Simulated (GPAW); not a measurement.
Computed results, one entry a study.

```cif
data_ga8asp7
_symmetry_space_group_name_H-M 'P 1'
_symmetry_Int_Tables_number 1
_cell_length_a 7.7446
_cell_length_b 7.7446
_cell_length_c 7.7446
_cell_angle_alpha 60.000
_cell_angle_beta 60.000
_cell_angle_gamma 60.000
_cell_volume 328.46
loop_
_atom_site_label
_atom_site_type_symbol
_atom_site_fract_x
_atom_site_fract_y
_atom_site_fract_z
_atom_site_occupancy
Ga1 Ga 0.99920 0.99880 0.99786 1
As2 As 0.12565 0.12502 0.12650 1
Ga3 Ga 0.99756 0.99727 0.50814 1
P4 P 0.12510 0.12581 0.62488 1
Ga5 Ga 0.99795 0.50622 0.99835 1
P6 P 0.12625 0.62561 0.12375 1
Ga7 Ga 0.00065 0.50114 0.49860 1
P8 P 0.12581 0.62433 0.62519 1
Ga9 Ga 0.50706 0.99912 0.99808 1
P10 P 0.62619 0.12440 0.12667 1
Ga11 Ga 0.49991 0.99784 0.50187 1
P12 P 0.62477 0.12487 0.62515 1
Ga13 Ga 0.50119 0.49924 0.00040 1
P14 P 0.62499 0.62599 0.12482 1
Ga15 Ga 0.50085 0.49990 0.49977 1
P16 P 0.62602 0.62336 0.62571 1
_calc_subject 'Near-edge structure at the Ga K edge of zinc-blende (GaAs)₁₋ₓ(GaP)ₓ at x = 0.875'
_calc_method 'X-ray absorption from dipole matrix elements to empty bands, plane-wave PAW LDA (and 2 further levels or steps)'
_calc_program 'GPAW 26.7.0'
_calc_settings_of_one_run 'absorber element Ga, edge K, core hole XCH, cutoff 400 eV, 3×3×3 k-mesh, smearing width 0.04 eV, charge keyword -1 e, hole distance 7.745 Å, k mesh spectrum 4×4×4, empty bands 168, core width tabulated 1.82 eV'
_calc_cost '4 runs, 7.6 min in all on 4 MPI ranks of Arm Neoverse V1, shared host (the runs of this entry)'
_calc_absorber_and_edge 'Ga K, atom 1 of the ground-state input (counted from 1)'
_calc_surroundings '3 P at 2.36 Å and 1 As at 2.41 Å (tetrahedral)'
_calc_highest_intensity_below_24_ev '4.0 eV above the zero, height 1.73'
```

[Logs are printed without paths, hosts, clocks, repeated set-up lines and the standing remarks that a program may print on its own settings, such as how far it seeks lower states.]

[Hosts, paths, dates, database ids (printed as entryN), source tags and the programs' standing remarks are cut or masked in the printed files.]

[Lists of maxima count a maximum above −3 eV only where it reaches 4 % of the highest in the window and stands out from its surroundings by 2 % of it (1.5 % where it reaches 55 %); shoulders and weaker maxima are passed over, and of the rest the first, up to two pre-edge ones and the few strongest are named.]
